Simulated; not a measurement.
Records of electronic-structure calculations.

```cif
data_mnnbsn
_symmetry_space_group_name_H-M 'I4/mmm'
_symmetry_Int_Tables_number 139
_cell_length_a 4.0479
_cell_length_b 4.0479
_cell_length_c 12.6036
_cell_angle_alpha 90.000
_cell_angle_beta 90.000
_cell_angle_gamma 90.000
_cell_volume 206.52
loop_
_atom_site_label
_atom_site_type_symbol
_atom_site_symmetry_multiplicity
_atom_site_Wyckoff_symbol
_atom_site_fract_x
_atom_site_fract_y
_atom_site_fract_z
_atom_site_occupancy
Sn1 Sn 4 e 0.50000 0.50000 0.35935 1
Nb1 Nb 4 e 0.50000 0.50000 0.12989 1
Mn1 Mn 4 c 0.00000 0.50000 0.00000 1
_calc_subject 'A hypothetical structure for MnNbSn'
_calc_method 'DFT, PBEsol, plane-wave PAW, files of the set soft_1, scalar-relativistic, ferromagnetic start, cell and ions relaxed at zero pressure; PAW set soft_1'
_calc_program 'unnamed code'
_calc_settings 'cutoff 420 eV, 10×10×10 k-mesh, Fermi-Dirac occupations, smearing width 0.05 eV, collinear spin, PAW set soft 1, starting moments 0 0 0 0 4 4 μB'
_calc_cost '1 run, 2.4 min in all on 4 threads of AMD EPYC 9R14 (Zen 4), shared host (the runs of this entry)'
_calc_notes 'The run is spin-polarised, with a total moment of 1.46 μB a cell (absolute 2.36).'
_calc_space_group_relaxed 'I4/mmm'
_calc_conventional_cell 'a = 4.048, b = 4.048, c = 12.604 Å; α = 90.0°, β = 90.0°, γ = 90.0°'
_calc_volume_per_atom '17.21 Å³ (guess 17.10)'
_calc_total_moment '1.46 μB in the cell of 6 atoms'
```

[Logs are printed without paths, hosts, clocks, repeated set-up lines and the standing remarks that a program may print on its own settings, such as how far it seeks lower states.]

[Hosts, paths, dates, database ids (printed as entryN), source tags and the programs' standing remarks are cut or masked in the printed files.]
